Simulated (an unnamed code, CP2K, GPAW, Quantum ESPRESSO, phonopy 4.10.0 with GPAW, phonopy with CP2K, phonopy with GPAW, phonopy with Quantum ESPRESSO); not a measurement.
# TlH3Pb (Pm-3m): modes at Γ in several programs, part 2 of 3

Aim: the zone-centre modes of TlH3Pb (Pm-3m) from the forces on displaced atoms, in more than one program.

Quantum ESPRESSO 7.5; DFT LDA, plane waves, GBRV ultrasoft pseudopotentials (first level; the others are named where they enter).

So far, highest optical zone-centre mode (no LO-TO term) (cm⁻¹): step 5 (force constants by phonopy, Quantum ESPRESSO LDA (own cell)) 254.

The structure was built from a prototype and need not be the compound's stable phase.

## 7. Displaced cells, GPAW LDA (own cell)

Level of this step: DFT LDA, scalar-relativistic, plane waves, GPAW PAW setups (GPAW).

Input file forces.py:

```python
import os
import numpy as np
from ase.io import read, write
from gpaw import GPAW, PW, FermiDirac
from glob import glob
from ase.parallel import parprint, world

def calculator(label):
    return GPAW(mode=PW(650), xc='LDA', kpts={'size': (8, 8, 8), 'gamma': True}, occupations=FermiDirac(0.1),
                convergence={'forces': 1e-4, 'density': 1e-7}, maxiter=200, txt=label + '.txt')

forces = []
for name in sorted(glob('POSCAR-*')):
    atoms = read(name, format='vasp')
    atoms.calc = calculator(name.replace('POSCAR', 'disp'))
    forces.append(atoms.get_forces())
    parprint(name, 'energy', round(atoms.get_potential_energy(), 6), 'eV  largest force', round(float(abs(forces[-1]).max()), 5), 'eV/A', flush=True)
if world.rank == 0:
    np.save('forces.npy', np.array(forces))
```

Input file POSCAR:

```
Tl Pb H 
 1.0000000000000000
     4.2690397999999972    0.0000000000000000    0.0000000000000000
     0.0000000000000000    4.2690397999999972    0.0000000000000000
     0.0000000000000000    0.0000000000000000    4.2690397999999972
 Tl  Pb  H  
   1   1   3
Direct
  0.0000000000000000  0.0000000000000000  0.0000000000000000
  0.5000000000000000  0.5000000000000000  0.5000000000000000
  0.5000000000000000  0.5000000000000000  0.0000000000000000
  0.5000000000000000  0.0000000000000000  0.5000000000000000
  0.0000000000000000  0.5000000000000000  0.5000000000000000
```

Input file displace.py:

```python
import phonopy
from phonopy.interface.calculator import read_crystal_structure, write_supercells_with_displacements

cell, info = read_crystal_structure('POSCAR', interface_mode='vasp')
ph = phonopy.Phonopy(cell, supercell_matrix=[1, 1, 1], primitive_matrix='P')
ph.generate_displacements(distance=0.01)
write_supercells_with_displacements('vasp', ph.supercell, ph.supercells_with_displacements)
ph.save('phonopy_disp.yaml')
print(len(ph.supercells_with_displacements), 'displaced supercells of', len(ph.supercell), 'atoms')
```

The run is started by

```console
$ python displace.py
$ mpirun -n 4 gpaw python forces.py
```

The log of the run:

```text
POSCAR-001 energy -16.080156 eV  largest force 0.01096 eV/A
POSCAR-002 energy -16.08008 eV  largest force 0.0212 eV/A
POSCAR-003 energy -16.080183 eV  largest force 0.00311 eV/A
```

Worked out from the results:

```yaml
net_force_left_over_by_displaced_cell: 0, 0, 0 eV/Å
```

The largest force components lie between 0.0031 and 0.021 eV/Å; forces this small want a tight SCF. The forces are taken at 650 eV, well under the cutoff of the relaxation, so they carry a larger basis error.

## 8. From forces to phonons, GPAW LDA (own cell)

Input file phonons.py:

```python
import numpy as np
import phonopy

ph = phonopy.load('phonopy_disp.yaml', produce_fc=False, is_nac=False)
f = np.load('forces.npy')
ph.forces = f - f.mean(axis=1, keepdims=True)
ph.produce_force_constants()
ph.symmetrize_force_constants()
ph.run_qpoints([[0, 0, 0]])
print('THz', np.round(ph.qpoints.frequencies[0], 3))
ph.set_irreps([0, 0, 0], degeneracy_tolerance=0.05)
ph.show_irreps()
```

The run is started by

```console
$ python phonons.py
```

The log of the run:

```text
THz [-5.589 -5.589 -5.589 -0.    -0.     0.     1.346  1.346  1.346  6.774
  6.774  6.774  7.334  7.334  7.334]

-------------------------------
  Irreducible representations
-------------------------------
q-point: [0. 0. 0.]
Point group: m-3m
Point group at q-point: m-3m

Original rotation matrices:

     1         2         3         4         5         6
 --------  --------  --------  --------  --------  --------
  1  0  0  -1  0  0   0 -1  0   0  1  0  -1  0  0   1  0  0
  0  1  0   0 -1  0   1  0  0  -1  0  0   0 -1  0   0  1  0
  0  0  1   0  0 -1   0  0  1   0  0 -1   0  0  1   0  0 -1

     7         8         9        10        11        12
 --------  --------  --------  --------  --------  --------
  0  1  0   0 -1  0   1  0  0  -1  0  0   0 -1  0   0  1  0
 -1  0  0   1  0  0   0 -1  0   0  1  0  -1  0  0   1  0  0
  0  0  1   0  0 -1   0  0 -1   0  0  1   0  0 -1   0  0  1

    13        14        15        16        17        18
 --------  --------  --------  --------  --------  --------
 -1  0  0   1  0  0   0  1  0   0 -1  0   0  0  1   0  0 -1
  0  1  0   0 -1  0   1  0  0  -1  0  0   1  0  0  -1  0  0
  0  0 -1   0  0  1   0  0 -1   0  0  1   0  1  0   0 -1  0

    19        20        21        22        23        24
 --------  --------  --------  --------  --------  --------
  0  0  1   0  0 -1   0  0  1   0  0 -1   0  0  1   0  0 -1
  0 -1  0   0  1  0  -1  0  0   1  0  0   0  1  0   0 -1  0
  1  0  0  -1  0  0   0 -1  0   0  1  0  -1  0  0   1  0  0

    25        26        27        28        29        30
 --------  --------  --------  --------  --------  --------
  0  0 -1   0  0  1   0  0 -1   0  0  1   0  0 -1   0  0  1
  1  0  0  -1  0  0   0 -1  0   0  1  0  -1  0  0   1  0  0
  0 -1  0   0  1  0  -1  0  0   1  0  0   0  1  0   0 -1  0

    31        32        33        34        35        36
 --------  --------  --------  --------  --------  --------
  0  0 -1   0  0  1   0  1  0   0 -1  0   1  0  0  -1  0  0
[...]
37        38        39        40        41        42
 --------  --------  --------  --------  --------  --------
[...]
43        44        45        46        47        48
 --------  --------  --------  --------  --------  --------
[...]
Transformation matrix:

 1.000  0.000  0.000
 0.000  1.000  0.000
 0.000  0.000  1.000

Rotation matrices after transformation matrix:

     E         i        C4        S4       C4^2       sgh
 --------  --------  --------  --------  --------  --------
[...]
C4        S4       C4^2       sgh       C2        sgd
 --------  --------  --------  --------  --------  --------
[...]
C4^2       sgh       C2        sgd       C3        S6
 --------  --------  --------  --------  --------  --------
[...]
C2        sgd       C3        S6        C4        S4
 --------  --------  --------  --------  --------  --------
[...]
C3        S6        C2        sgd       C3        S6
 --------  --------  --------  --------  --------  --------
[...]
C4        S4        C3        S6        C4        S4
 --------  --------  --------  --------  --------  --------
[...]
0  1  0   0 -1  0   0  0  1   0  0 -1   0  0  1   0  0 -1
  1  0  0  -1  0  0   1  0  0  -1  0  0   0 -1  0   0  1  0

    C3        S6        C2        sgd       C3        S6
 --------  --------  --------  --------  --------  --------
  0 -1  0   0  1  0  -1  0  0   1  0  0   0 -1  0   0  1  0
  0  0  1   0  0 -1   0  0  1   0  0 -1   0  0 -1   0  0  1
 -1  0  0   1  0  0   0  1  0   0 -1  0   1  0  0  -1  0  0

    C2        sgd       C3        S6        C4        S4
 --------  --------  --------  --------  --------  --------
 -1  0  0   1  0  0   0  1  0   0 -1  0   1  0  0  -1  0  0
  0  0 -1   0  0  1   0  0 -1   0  0  1   0  0 -1   0  0  1
  0 -1  0   0  1  0  -1  0  0   1  0  0   0  1  0   0 -1  0

Character table:

  1 (  -5.589): T1u
    ( 3,   0.0) ( 3, 180.0) ( 1,   0.0) ( 1, 180.0) ( 1, 180.0) ( 1,   0.0)
    ( 1,   0.0) ( 1, 180.0) ( 1, 180.0) ( 1,   0.0) ( 1, 180.0) ( 1,   0.0)
    ( 1, 180.0) ( 1,   0.0) ( 1, 180.0) ( 1,   0.0) ( 0,   0.0) ( 0,   0.0)
    ( 1, 180.0) ( 1,   0.0) ( 0,   0.0) ( 0,   0.0) ( 1,   0.0) ( 1, 180.0)
    ( 0,   0.0) ( 0,   0.0) ( 1, 180.0) ( 1,   0.0) ( 0,   0.0) ( 0,   0.0)
    ( 1,   0.0) ( 1, 180.0) ( 0,   0.0) ( 0,   0.0) ( 1,   0.0) ( 1, 180.0)
    ( 0,   0.0) ( 0,   0.0) ( 1, 180.0) ( 1,   0.0) ( 0,   0.0) ( 0,   0.0)
    ( 1, 180.0) ( 1,   0.0) ( 0,   0.0) ( 0,   0.0) ( 1,   0.0) ( 1, 180.0)

  4 (  -0.000): T1u
    ( 3,   0.0) ( 3, 180.0) ( 1,   0.0) ( 1, 180.0) ( 1, 180.0) ( 1,   0.0)
    ( 1,   0.0) ( 1, 180.0) ( 1, 180.0) ( 1,   0.0) ( 1, 180.0) ( 1,   0.0)
    ( 1, 180.0) ( 1,   0.0) ( 1, 180.0) ( 1,   0.0) ( 0,   0.0) ( 0,   0.0)
    ( 1, 180.0) ( 1,   0.0) ( 0,   0.0) ( 0,   0.0) ( 1,   0.0) ( 1, 180.0)
    ( 0,   0.0) ( 0,   0.0) ( 1, 180.0) ( 1,   0.0) ( 0,   0.0) ( 0,   0.0)
    ( 1,   0.0) ( 1, 180.0) ( 0,   0.0) ( 0,   0.0) ( 1,   0.0) ( 1, 180.0)
    ( 0,   0.0) ( 0,   0.0) ( 1, 180.0) ( 1,   0.0) ( 0,   0.0) ( 0,   0.0)
    ( 1, 180.0) ( 1,   0.0) ( 0,   0.0) ( 0,   0.0) ( 1,   0.0) ( 1, 180.0)

  7 (   1.346): T1u
[...]
10 (   6.774): T1u
[...]
13 (   7.334): T2u
    ( 3,   0.0) ( 3, 180.0) ( 1, 180.0) ( 1,   0.0) ( 1, 180.0) ( 1,   0.0)
    ( 1, 180.0) ( 1,   0.0) ( 1, 180.0) ( 1,   0.0) ( 1,   0.0) ( 1, 180.0)
    ( 1, 180.0) ( 1,   0.0) ( 1,   0.0) ( 1, 180.0) ( 0,   0.0) ( 0,   0.0)
    ( 1,   0.0) ( 1, 180.0) ( 0,   0.0) ( 0,   0.0) ( 1, 180.0) ( 1,   0.0)
    ( 0,   0.0) ( 0,   0.0) ( 1,   0.0) ( 1, 180.0) ( 0,   0.0) ( 0,   0.0)
    ( 1, 180.0) ( 1,   0.0) ( 0,   0.0) ( 0,   0.0) ( 1, 180.0) ( 1,   0.0)
    ( 0,   0.0) ( 0,   0.0) ( 1,   0.0) ( 1, 180.0) ( 0,   0.0) ( 0,   0.0)
    ( 1,   0.0) ( 1, 180.0) ( 0,   0.0) ( 0,   0.0) ( 1, 180.0) ( 1,   0.0)
```

Worked out from the results:

- highest optical zone-centre mode (no LO-TO term): 244.7 cm⁻¹
- lowest optical zone-centre mode: -186.4 cm⁻¹

No LO-TO term; unit eigenvectors of the mass-weighted matrix. The modes at Γ (shares of kinetic energy by element, %) (negative means imaginary):

| mode | frequency (cm⁻¹) | symmetry | Tl % | Pb % | H % |
| --- | --- | --- | --- | --- | --- |
| 1 | -186.4 | T1u | 2 | 2 | 96 |
| 2 | -186.4 | T1u | 2 | 2 | 96 |
| 3 | -186.4 | T1u | 2 | 2 | 96 |
| 4 | 0.0 | T1u | 49 | 50 | 1 |
| 5 | 0.0 | T1u | 49 | 50 | 1 |
| 6 | 0.0 | T1u | 49 | 50 | 1 |
| 7 | 44.9 | T1u | 47 | 43 | 9 |
| 8 | 44.9 | T1u | 47 | 43 | 9 |
| 9 | 44.9 | T1u | 47 | 43 | 9 |
| 10 | 226.0 | T1u | 1 | 5 | 94 |
| 11 | 226.0 | T1u | 1 | 5 | 94 |
| 12 | 226.0 | T1u | 1 | 5 | 94 |
| 13 | 244.7 | T2u | 0 | 0 | 100 |
| 14 | 244.7 | T2u | 0 | 0 | 100 |
| 15 | 244.7 | T2u | 0 | 0 | 100 |

Displacements in mode 2 (-186.4 cm⁻¹), the largest set to 1:
```
Tl1  0.00  0.00  0.01
Pb2  0.00  0.00 -0.01
H3   0.00 -0.14  1.00
H4   0.00  0.24 -0.59
H5   0.00 -0.14 -0.59
```

Displacements in mode 14 (244.7 cm⁻¹), the largest set to 1:
```
Tl1  0.00  0.00  0.00
Pb2  0.00  0.00  0.00
H3   0.00  0.04  0.00
H4   0.00  0.00 -1.00
H5   0.00 -0.04  1.00
```

The highest optical mode goes from 254 cm⁻¹ in the first level to 245 cm⁻¹, in a cell 0.3 % smaller.

## 9. The two compared: Quantum ESPRESSO LDA GBRV ultrasoft 40 (own cell) and GPAW LDA 650 (own cell)

Both runs label their modes, so like is set beside like.

Numbers from this step:

| Quantity | Value |
| --- | --- |
| root-mean-square difference | 22.8 cm⁻¹ |
| largest difference | 29.67 cm⁻¹ |

Optical modes, paired by symmetry label. Frequencies side by side, by row:

| q (reciprocal lattice) | mode | Quantum ESPRESSO LDA GBRV ultrasoft 40 (own cell) (cm⁻¹) | GPAW LDA 650 (own cell) (cm⁻¹) |
| --- | --- | --- | --- |
| 0 0 0 | 1 | -156.8 | -186.4 |
| 0 0 0 | 2 | -156.8 | -186.4 |
| 0 0 0 | 3 | -156.8 | -186.4 |
| 0 0 0 | 7 | 64.4 | 44.91 |
| 0 0 0 | 8 | 64.4 | 44.91 |
| 0 0 0 | 9 | 64.4 | 44.91 |
| 0 0 0 | 10 | 241.7 | 244.7 |
| 0 0 0 | 11 | 241.7 | 244.7 |
| 0 0 0 | 12 | 241.7 | 244.7 |
| 0 0 0 | 13 | 254.4 | 226 |
| 0 0 0 | 14 | 254.4 | 226 |
| 0 0 0 | 15 | 254.4 | 226 |

The largest difference on the solved modes is 29.7 cm⁻¹, 12 % of the first level's highest frequency, on a mode that goes from 157i to 186i cm⁻¹.

## 10. Relaxing the cell, CP2K LDA DZVP-MOLOPT-SR-GTH

A level has its own equilibrium cell, which is sought here; levels that aren't relaxed below take the first one's cell. Gaussian orbitals (DZVP-MOLOPT-SR-GTH) carry the states and a plane-wave grid the density; both limit the forces.

This step: DFT LDA, Gaussian and plane waves, DZVP-MOLOPT-SR-GTH basis, GTH pseudopotentials (CP2K 2026.2).

Input file relax.py:

```python
import os
import numpy as np
from ase.io import read, write
from ase.units import Rydberg
from ase.calculators.cp2k import CP2K
from ase.constraints import FixSymmetry
from ase.optimize import BFGS
from ase.filters import FrechetCellFilter

INP = '''&FORCE_EVAL
 &DFT
  &XC
   &XC_FUNCTIONAL PADE
   &END
  &END
  &MGRID
   REL_CUTOFF 60
  &END
  &QS
   EPS_DEFAULT 1E-12
  &END
  &KPOINTS
   SCHEME MONKHORST-PACK 8 8 8
   GAMMA_CENTERED T
  &END
  &SCF
   EPS_SCF 2E-8
   SCF_GUESS ATOMIC
   ADDED_MOS 10
   &DIAGONALIZATION
   &END
   &MIXING
    METHOD BROYDEN_MIXING
    ALPHA 0.2
    NBUFFER 10
   &END
   &SMEAR
    METHOD FERMI_DIRAC
    ELECTRONIC_TEMPERATURE 1160
   &END
  &END
 &END
&END'''

def calculator(label):
    return CP2K(command='mpirun -n 4 cp2k.psmp -s', label=label, xc=None, basis_set='DZVP-MOLOPT-SR-GTH', basis_set_file='BASIS_MOLOPT',
                potential_file='GTH_POTENTIALS', pseudo_potential='GTH-PADE', cutoff=800 * Rydberg, max_scf=200,
                stress_tensor=True, print_level='MEDIUM', inp=INP)

atoms = read('POSCAR')
atoms.set_constraint(FixSymmetry(atoms, symprec=1e-3))
atoms.calc = calculator('relax')
opt = BFGS(FrechetCellFilter(atoms), trajectory='relax.traj')
if not opt.run(fmax=0.002, steps=80):
    raise RuntimeError('relaxation not converged')
print('cell', atoms.cell.cellpar().round(4), 'volume per atom', round(atoms.get_volume() / len(atoms), 4))
```

Input file POSCAR:

```
Tl Pb H 
 1.0000000000000000
     4.2726326000000014    0.0000000000000000    0.0000000000000000
     0.0000000000000000    4.2726326000000014    0.0000000000000000
     0.0000000000000000    0.0000000000000000    4.2726326000000014
 Tl  Pb  H  
   1   1   3
Direct
  0.0000000000000000  0.0000000000000000  0.0000000000000000
  0.5000000000000000  0.5000000000000000  0.5000000000000000
  0.5000000000000000  0.5000000000000000  0.0000000000000000
  0.5000000000000000  0.0000000000000000  0.5000000000000000
  0.0000000000000000  0.5000000000000000  0.5000000000000000
```

The run is started by

```console
$ python relax.py
```

The log of the run:

```text
[clock times left out]
Step          Energy          fmax
BFGS:    0    -1504.302142        0.074363
BFGS:    1    -1504.302376        0.072081
BFGS:    2    -1504.305962        0.001222
cell [ 4.2432  4.2432  4.2432 90.     90.     90.    ] volume per atom 15.2791
```

The steps of the relaxation:

| step | energy less that of the first step (eV) | volume (Å³) |
| --- | --- | --- |
| 1 | 0.0000 | 78.00 |
| 2 | -0.0002 | 77.95 |
| 3 | -0.0038 | 76.40 |

| conventional cell, symmetrised | before | after | change |
| --- | --- | --- | --- |
| a (Å) | 4.273 | 4.243 | -0.7 % |
| b (Å) | 4.273 | 4.243 | -0.7 % |
| c (Å) | 4.273 | 4.243 | -0.7 % |
| volume (Å³/atom) | 15.60 | 15.28 | -2.1 % |

The relaxed structure:

```xyz
5
Lattice="4.2432 0.0000 0.0000 0.0000 4.2432 0.0000 0.0000 0.0000 4.2432" Properties=species:S:1:pos:R:3 pbc="T T T"
Tl    0.0000    0.0000    0.0000
Pb    2.1216    2.1216    2.1216
H     2.1216    2.1216    0.0000
H     2.1216    0.0000    2.1216
H     0.0000    2.1216    2.1216
```

Worked out from the results:

| Quantity | Value |
| --- | --- |
| volume per atom | 15.28 Å³ |

Its volume is 2.1 % below that of the first level.

## 11. Forces on displaced atoms, CP2K LDA DZVP-MOLOPT-SR-GTH (own cell)

Input file forces.py:

```python
import os
import numpy as np
from ase.io import read, write
from ase.units import Rydberg
from ase.calculators.cp2k import CP2K
from glob import glob

INP = '''&FORCE_EVAL
 &DFT
  &XC
   &XC_FUNCTIONAL PADE
   &END
  &END
  &MGRID
   REL_CUTOFF 60
  &END
  &QS
   EPS_DEFAULT 1E-12
  &END
  &KPOINTS
   SCHEME MONKHORST-PACK 8 8 8
   GAMMA_CENTERED T
  &END
  &SCF
   EPS_SCF 2E-8
   SCF_GUESS ATOMIC
   ADDED_MOS 10
   &DIAGONALIZATION
   &END
   &MIXING
    METHOD BROYDEN_MIXING
    ALPHA 0.2
    NBUFFER 10
   &END
   &SMEAR
    METHOD FERMI_DIRAC
    ELECTRONIC_TEMPERATURE 1160
   &END
  &END
 &END
&END'''

def calculator(label):
    return CP2K(command='mpirun -n 4 cp2k.psmp -s', label=label, xc=None, basis_set='DZVP-MOLOPT-SR-GTH', basis_set_file='BASIS_MOLOPT',
                potential_file='GTH_POTENTIALS', pseudo_potential='GTH-PADE', cutoff=800 * Rydberg, max_scf=200,
                stress_tensor=False, print_level='MEDIUM', inp=INP)

forces = []
for name in sorted(glob('POSCAR-*')):
    atoms = read(name, format='vasp')
    atoms.calc = calculator(name.replace('POSCAR', 'disp'))
    forces.append(atoms.get_forces())
    print(name, 'energy', round(atoms.get_potential_energy(), 6), 'eV  largest force', round(float(abs(forces[-1]).max()), 5), 'eV/A', flush=True)
    atoms.calc.close()
np.save('forces.npy', np.array(forces))
```

Input file POSCAR:

```
Tl Pb H 
 1.0000000000000000
     4.2431580999999996    0.0000000000000000    0.0000000000000000
     0.0000000000000000    4.2431580999999996    0.0000000000000000
     0.0000000000000000    0.0000000000000000    4.2431580999999996
 Tl  Pb  H  
   1   1   3
Direct
  0.0000000000000000  0.0000000000000000  0.0000000000000000
  0.5000000000000000  0.5000000000000000  0.5000000000000000
  0.5000000000000000  0.5000000000000000  0.0000000000000000
  0.5000000000000000  0.0000000000000000  0.5000000000000000
  0.0000000000000000  0.5000000000000000  0.5000000000000000
```

displace.py is that of step 7.

The run is started by

```console
$ python displace.py
$ python forces.py
```

The log of the run:

```text
POSCAR-001 energy -1504.305916 eV  largest force 0.01184 eV/A
POSCAR-002 energy -1504.305898 eV  largest force 0.01274 eV/A
POSCAR-003 energy -1504.305978 eV  largest force 0.00767 eV/A
```

The largest force components lie between 0.0077 and 0.013 eV/Å.

(Part 2 of 3 ends here.)

[Host names and launcher messages were left out of these logs when they were recorded.]

[Logs are printed without paths, hosts, clocks, repeated set-up lines and the standing remarks that a program may print on its own settings, such as how far it seeks lower states.]

[Hosts, paths, dates, database ids (printed as entryN), source tags and the programs' standing remarks are cut or masked in the printed files.]
